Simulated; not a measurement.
Records of electronic-structure calculations.

```json
{"subject": "(CdS)3(MgS)1 [0001] superlattice, started as wurtzite: phonons and vibrational spectra", "lattice_ang": [[4.1005, 0.0, -0.0], [-2.0502, 3.5511, 0.0], [-0.0, -0.0, 13.2805]], "atoms": [["Cd", 0.3333, 0.6667, 0.996], ["Cd", 0.6667, 0.3333, 0.2497], ["Cd", 0.3333, 0.6667, 0.5042], ["Mg", 0.6667, 0.3333, 0.7475], ["S", 0.3333, 0.6667, 0.1862], ["S", 0.6667, 0.3333, 0.44], ["S", 0.3333, 0.6667, 0.6943], ["S", 0.6667, 0.3333, 0.9321]], "method": "DFT PBEsol, scalar-relativistic, plane waves, PAW", "program": "unnamed code", "settings_of_one_run": "cutoff 420 eV, 6×6×2 k-mesh, fixed occupations", "cost": "3 runs, 18 min in all on 8 threads of Intel Xeon Platinum 8259CL at 2.50GHz (Skylake/Cascade Lake), shared host (the runs of this entry)", "notes": "The structure was built from a prototype and need not be the compound’s stable phase. The program’s warnings: field response mesh resolution. With the field response the log warns that the k mesh is coarse for the force constants too, so the frequencies may not be converged. The starting cell was built on a prototype and not taken from a measurement, so the phase need not exist. With the macroscopic field of the longitudinal modes the top of the zone-centre spectrum lies at 377 cm⁻¹, against 355 cm⁻¹ without it. Averaged over orientations, the strongest Raman line at 532 nm and 300 K is at 60 cm⁻¹, among the modes without the field; their longitudinal partners can be Raman active too. The tensors are the static, non-resonant ones, while 532 nm light (2.33 eV) lies above the computed gap. These are harmonic frequencies at zero temperature: anharmonic shifts, linewidths and thermal expansion are left out.", "results": {"space_group_after_relaxation_within_0p01_a": "P3m1", "volume_per_atom": "24.2 Å³", "gap_on_the_k_mesh": "1.43 eV", "highest_optical_mode_at_the_zone_centre_no_lo_to_term": "355 cm⁻¹", "top_of_the_zone_centre_spectrum_with_the_field": "377 cm⁻¹", "lowest_optical_zone_centre_mode": "34.9 cm⁻¹", "mean_high_frequency_dielectric_constant": "5.61", "mean_static_dielectric_constant": "8.74", "largest_born_charge_third_of_the_trace": "-2.14 e", "imaginary_modes_at_gamma_the_only_wavevector_solved": "none"}}
```

[Logs are printed without paths, hosts, clocks, repeated set-up lines and the standing remarks that a program may print on its own settings, such as how far it seeks lower states.]

[Hosts, paths, dates, database ids (printed as entryN), source tags and the programs' standing remarks are cut or masked in the printed files.]
